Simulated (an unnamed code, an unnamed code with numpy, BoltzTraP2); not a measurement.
# Carriers in ZnGeS2 (invented, CuAu-ordered zincblende type), part 2 of 3

Aim: where do the bands of ZnGeS2 (invented, CuAu-ordered zincblende type) have their extrema, how heavy are electrons and holes, and what Seebeck coefficient follows?

unnamed code; DFT LDA, scalar-relativistic, plane waves, PAW.

So far, gap on the ground-state mesh (eV): step 3 (rough relaxation) 0.329; step 4 (relaxation) 0.317; step 5 (tighter thresholds) 0.314. The relaxed cell has a = 3.856, c = 5.964 Å (conventional setting).

## Step 9: Curvature at the band edges

The curvature is taken from levels at small steps around each extremum, in 13 directions and at two step lengths.

input.yaml reads:

```yaml
crystal:
  lattice:
    - [3.8558673643, 0.0, 0.0]
    - [0.0, 3.8558673643, 0.0]
    - [0.0, 0.0, 5.9640862277]
  atoms:
    - { symbol: Zn, position: [0.0, 0.0, 0.0] }
    - { symbol: Ge, position: [0.5, 0.5, 0.5] }
    - { symbol: S, position: [0.0, 0.5, 0.2134495117] }
    - { symbol: S, position: [0.5, 0.0, 0.7865504883] }
kpoints:
  mp_grid: { grid: [10, 10, 6] }
hamiltonian:
  xc: lda
scf:
  occupations: { method: gaussian, width: 0.01 }
  n_extra_bands: 10
output:
  eigenvalues: true
  eigenstates:
    kpoints:
      - [-0.5, -0.5, 0.0]
      - [-0.495090557, -0.5, 0.0]
      - [-0.5, -0.495090557, 0.0]
      - [-0.5, -0.5, 0.00759371]
      - [-0.4965285, -0.4965285, 0.0]
      - [-0.4965285, -0.5034715, 0.0]
      - [-0.4965285, -0.5, 0.005369564]
      - [-0.4965285, -0.5, -0.005369564]
      [... 257 more points cut here ...]
checkpoint:
  read: start.run
  write: ck
  compress: false
  write_wavefunctions: false
  write_every: 100000
```

Run with:

```
$ dft run input.yaml --threads 2 --pin off --max-ram 5120MiB --backend cpu --events-out ev --progress --plain --runs-dir out
```

It took 14 s on 2 threads of Intel Xeon 6975P-C (Granite Rapids), shared host; peak memory 0.63 GiB.

Numbers from this step:

| Property | Result |
| --- | --- |
| gap | 0.3071 eV |
| least direct gap at the extrema | 0.9351 eV |

Principal masses from central differences at 0.008 and 0.03 1/Å; none where several bands meet, where no mass tensor could be fitted or where the gap at the point is too small for a parabola. Band extrema:

```
      band             point      k1      k2    k3  valleys in the zone  degeneracy  E - E_VBM (eV)  direct gap there (eV)  m1 (m_e)  m2 (m_e)  m3 (m_e)  DOS mass of one valley (m_e)  conductivity mass (m_e)  non-parabolicity (1/eV)
conduction                 M    -0.5    -0.5     0                    1           2          0.3071                  1.641         -         -         -                             -                        -                        -
conduction                 R       0    -0.5  -0.5                    2           1          0.5018                  2.531     0.231     0.343     0.488                         0.338                    0.323                        -
conduction                 Z       0       0  -0.5                    1           1          0.9279                 0.9351     0.286     0.286     0.352                         0.307                    0.305                        -
   valence  (0.05,0.05,-0.5)  0.0537  0.0537  -0.5                    4           1               0                  1.123     0.239     0.924       2.4                          0.81                    0.528                        -
   valence                 A    -0.5    -0.5  -0.5                    1           1         -0.0688                  1.992     0.282     0.976     0.976                         0.645                    0.536                        -
```

Cartesian directions of the cell. Directional masses, by row:

```
      band             point  branch from the edge  offset from the edge (eV)  m along 100 (m_e)  m along 010 (m_e)  m along 001 (m_e)  m along 110 (m_e)  m along 101 (m_e)  m along 011 (m_e)  m along 111 (m_e)
conduction                 M                     1                          0              0.561              0.561              0.362               1.19              0.439              0.439              0.673
conduction                 M                     2                          0              0.501              0.501              0.362              0.339              0.419              0.419              0.346
conduction                 R                     1                          0              0.343              0.488              0.231              0.403              0.276              0.313              0.323
conduction                 Z                     1                          0              0.286              0.286              0.352              0.286              0.316              0.316              0.305
   valence  (0.05,0.05,-0.5)                     1                          0               1.34               1.34              0.239                2.4              0.405              0.405              0.598
   valence                 A                     1                          0              0.976              0.976              0.282              0.977              0.438              0.438              0.536
```

The refined gap is 0.307 eV, 7 meV under the value on the ground-state mesh, which misses an extremum.

## Step 10: Transport from the interpolated bands

The bands are interpolated by star functions and summed on a fine mesh. With rigid bands and one relaxation time τ, the Seebeck coefficient is free of τ and the conductivities scale with it.

This step: DFT LDA, scalar-relativistic, plane waves, PAW (unnamed code with numpy post-processing).

Numbers from this step:

| Property | Result |
| --- | --- |
| hole density-of-states mass at 300 K | 1.75 m_e, all valleys |
| electron density-of-states mass at 300 K | 0.797 m_e, all valleys; rough where light |
| gap used | 0.3071 eV |

Rigid bands, constant relaxation time; rows that the mesh does not resolve are left out; y agrees with x. Transport, by row, the first 40 of 48 rows:

```
T (K)  doping (cm^-3, + holes)  mu - E_VBM (eV)  S x (uV/K)  S z (uV/K)  sigma/tau x (1/(Ω m s))  sigma/tau z (1/(Ω m s))  kappa_e/tau x (W/(m K s))  kappa_e/tau z (W/(m K s))  S² sigma/tau x (W/(m K² s))  S² sigma/tau z (W/(m K² s))  R_H, B along z (cm³/C)  Lorenz number (1e-8 V²/K²)  conductivity mass (m_e)  minority/majority carriers  mean S with tau ~ 1/DOS (uV/K)
  300                 -1.00e21           0.6702       -33.6       -36.4                  4.56e19                  7.08e19                    3.28e14                    5.09e14                      5.16e10                      9.38e10                -0.00544                         2.4                    0.522                    3.20e-13                           -15.7
  300                 -3.00e20           0.4899       -62.5       -63.2                  1.46e19                  2.14e19                    1.04e14                    1.55e14                      5.70e10                      8.57e10                 -0.0165                        2.39                    0.501                     1.10e-9                           -30.5
  300                 -1.00e20           0.3935        -113      -110.6                  4.91e18                  7.36e18                    3.18e13                    4.75e13                      6.27e10                      9.00e10                 -0.0497                        2.15                    0.492                     1.40e-7                           -77.4
  300                 -3.00e19           0.3341      -192.6        -191                  1.48e18                  2.24e18                    9.07e12                    1.35e13                      5.49e10                      8.19e10                  -0.175                        2.03                    0.487                     4.70e-6                          -144.1
  300                 -1.00e19           0.2968      -277.6      -276.7                  4.97e17                  7.54e17                    2.98e12                    4.45e12                      3.83e10                      5.77e10                  -0.539                        1.98                    0.484                     6.00e-5                          -223.8
  300                 -3.00e18           0.2624      -377.2      -375.5                  1.50e17                  2.27e17                    9.13e11                    1.47e12                      2.13e10                      3.20e10                   -1.81                        2.08                    0.482                     7.60e-4                          -321.4
  300                 -1.00e18           0.2332      -466.7        -456                  5.04e16                  7.69e16                    3.85e11                    9.12e11                      1.10e10                      1.60e10                    -5.4                        3.15                    0.479                       0.007                          -411.2
  300                 -1.00e17           0.1833      -470.4      -177.4                  8.34e15                  1.64e16                    5.92e11                    2.32e12                       1.85e9                       5.17e8                   -28.1                        35.3                        -                        0.33                            -455
  300                  1.00e17           0.1543        68.8       444.2                  5.27e15                  1.96e16                    8.93e11                    1.99e12                     24900000                       3.87e9                     -16                        41.7                        -                        0.33                           -21.6
  300                  1.00e18           0.1046         555         542                  1.98e16                  1.09e17                    3.71e11                    1.02e12                       6.09e9                      3.19e10                    3.53                        3.96                    0.574                       0.007                           467.7
  300                  3.00e18            0.076       484.8       454.6                  5.81e16                  3.22e17                    4.98e11                    2.14e12                      1.36e10                      6.66e10                     1.3                        2.39                    0.579                     7.80e-4                           399.8
  300                  1.00e19           0.0436       385.1       353.1                  1.94e17                  1.07e18                    1.44e12                    6.86e12                      2.88e10                      1.33e11                   0.392                        2.22                    0.579                     6.70e-5                           299.3
  300                  3.00e19           0.0116       294.3       263.1                  5.96e17                  3.18e18                    4.38e12                    2.10e13                      5.16e10                      2.20e11                   0.129                        2.27                     0.58                     6.50e-6                           205.3
  300                  1.00e20          -0.0315         204       177.4                  2.11e18                  1.03e19                    1.55e13                    7.22e13                      8.77e10                      3.24e11                  0.0374                        2.37                    0.583                     3.70e-7                           107.4
  300                  3.00e20          -0.0847       138.2       122.4                  6.77e18                  2.91e19                    4.76e13                    1.99e14                      1.29e11                      4.36e11                  0.0117                         2.3                    0.595                     1.60e-8                            54.2
  300                  1.00e21          -0.1692        82.7          68                  2.28e19                  8.64e19                    1.66e14                    5.71e14                      1.56e11                      3.99e11                 0.00259                        2.28                     0.64                    1.80e-10                            30.4
  600                 -1.00e21           0.6612       -65.9       -70.2                  4.49e19                  7.01e19                    6.18e14                    9.70e14                      1.95e11                      3.45e11                -0.00545                         2.3                    0.529                     5.20e-7                           -31.2
  600                 -3.00e20           0.4739      -118.8      -121.5                  1.44e19                  2.14e19                    1.91e14                    2.96e14                      2.03e11                      3.17e11                 -0.0169                        2.25                    0.505                     6.50e-5                           -69.5
  600                 -1.00e20            0.367      -188.3      -187.1                  4.88e18                  7.28e18                    6.33e13                    1.03e14                      1.73e11                      2.55e11                 -0.0501                        2.24                    0.497                      0.0015                          -135.2
  600                 -3.00e19           0.2862      -269.8      -251.3                  1.52e18                  2.32e18                    2.81e13                    6.64e13                      1.11e11                      1.46e11                  -0.162                        3.82                    0.485                       0.024                          -217.7
  600                 -1.00e19           0.2323      -286.9      -185.3                  6.36e17                  1.08e18                    3.30e13                    1.01e14                      5.24e10                      3.70e10                  -0.358                        11.9                        -                        0.17                            -264
  600                 -3.00e18            0.201      -208.1        -8.4                  4.15e17                  8.50e17                    4.47e13                    1.25e14                      1.80e10                     59300000                  -0.454                        21.2                        -                        0.56                          -245.6
  600                 -1.00e18           0.1907      -155.8        67.3                  3.75e17                  8.39e17                    4.87e13                    1.26e14                       9.10e9                       3.80e9                  -0.444                        23.5                        -                        0.82                          -222.7
  600                 -1.00e17           0.1861      -127.3         102                  3.62e17                  8.44e17                    5.03e13                    1.26e14                       5.86e9                       8.78e9                  -0.429                        24.1                        -                        0.98                          -208.6
  600                  1.00e17            0.185      -120.6       109.6                  3.59e17                  8.47e17                    5.06e13                    1.26e14                       5.22e9                      1.02e10                  -0.425                        24.2                        -                        0.98                          -205.2
  600                  1.00e18           0.1804       -89.1       143.2                  3.49e17                  8.60e17                    5.19e13                    1.24e14                       2.77e9                      1.76e10                  -0.402                        24.4                        -                        0.82                          -188.3
  600                  3.00e18           0.1703       -14.1       210.4                  3.36e17                  9.12e17                    5.38e13                    1.18e14                     67000000                      4.04e10                  -0.332                        23.8                        -                        0.56                          -143.5
  600                  1.00e19             0.14       209.1       338.5                  3.70e17                  1.28e18                    4.99e13                    9.17e13                      1.62e10                      1.47e11                 -0.0675                        15.8                        -                        0.18                            31.7
  600                  3.00e19           0.0902       356.7         358                  7.15e17                  2.90e18                    3.29e13                    6.70e13                      9.10e10                      3.71e11                  0.0653                        5.12                    0.602                       0.027                           212.6
  600                  1.00e20           0.0237       310.8       280.5                  2.23e18                  9.08e18                    3.80e13                    1.15e14                      2.15e11                      7.15e11                  0.0277                        2.35                    0.626                      0.0023                           191.8
  600                  3.00e20           -0.047       231.2       200.5                  6.74e18                  2.60e19                    9.44e13                    2.99e14                      3.61e11                      1.05e12                 0.00874                        2.06                    0.642                     1.90e-4                           123.1
  600                  1.00e21          -0.1462         153         122                  2.26e19                  7.72e19                    3.03e14                    8.65e14                      5.30e11                      1.15e12                  0.0019                           2                     0.69                     8.60e-6                            64.2
  900                 -1.00e21           0.6453       -95.7      -100.4                  4.38e19                  6.89e19                    8.72e14                    1.37e15                      4.01e11                      6.93e11                -0.00548                        2.21                     0.54                     1.00e-4                           -47.4
  900                 -3.00e20           0.4472      -161.5      -163.6                  1.41e19                  2.14e19                    2.90e14                    4.91e14                      3.69e11                      5.75e11                 -0.0172                        2.39                    0.512                      0.0043                          -103.4
  900                 -1.00e20           0.3282      -216.9      -194.2                  5.17e18                  8.05e18                    1.80e14                    4.20e14                      2.43e11                      3.04e11                 -0.0458                        4.71                        -                       0.056                          -167.2
  900                 -3.00e19           0.2508        -189       -87.3                  2.56e18                  4.56e18                    2.40e14                    6.09e14                      9.13e10                      3.48e10                 -0.0803                        12.5                        -                        0.35                          -195.9
  900                 -1.00e19           0.2223      -129.2         9.1                  2.09e18                  4.18e18                    2.81e14                    6.60e14                      3.49e10                       3.44e8                 -0.0837                        16.2                        -                         0.7                            -186
  900                 -3.00e18            0.212       -98.3        48.3                  1.98e18                  4.16e18                    2.94e14                    6.65e14                      1.92e10                       9.70e9                 -0.0811                        17.1                        -                         0.9                          -177.2
  900                 -1.00e18           0.2091       -88.7        59.6                  1.96e18                  4.16e18                    2.97e14                    6.65e14                      1.54e10                      1.48e10                   -0.08                        17.3                        -                        0.96                            -174
  900                 -1.00e17           0.2077       -84.2        64.7                  1.94e18                  4.17e18                    2.99e14                    6.65e14                      1.38e10                      1.74e10                 -0.0794                        17.4                        -                           1                          -172.5
```

Mean of the diagonal. Seebeck coefficient against p-type doping:

```
p-type doping (cm^-3)  300 K (μV/K)  600 K (μV/K)  900 K (μV/K)
               1.0e17           194         -43.9         -33.6
               1.0e18           551         -11.7         -28.9
               3.0e18           475          60.7         -18.3
               1.0e19           374           252          19.4
               3.0e19           284           357           121
               1.0e20           195           301           274
               3.0e20           133           221           265
               1.0e21          77.8           143           184
```

(Continued in part 3 of 3.)

[Launcher and loader lines and one remark on files are left out of these logs.]

[Logs are printed without paths, hosts, clocks, repeated set-up lines and the standing remarks that a program may print on its own settings, such as how far it seeks lower states.]

[Hosts, paths, dates, database ids (printed as entryN), source tags and the programs' standing remarks are cut or masked in the printed files.]
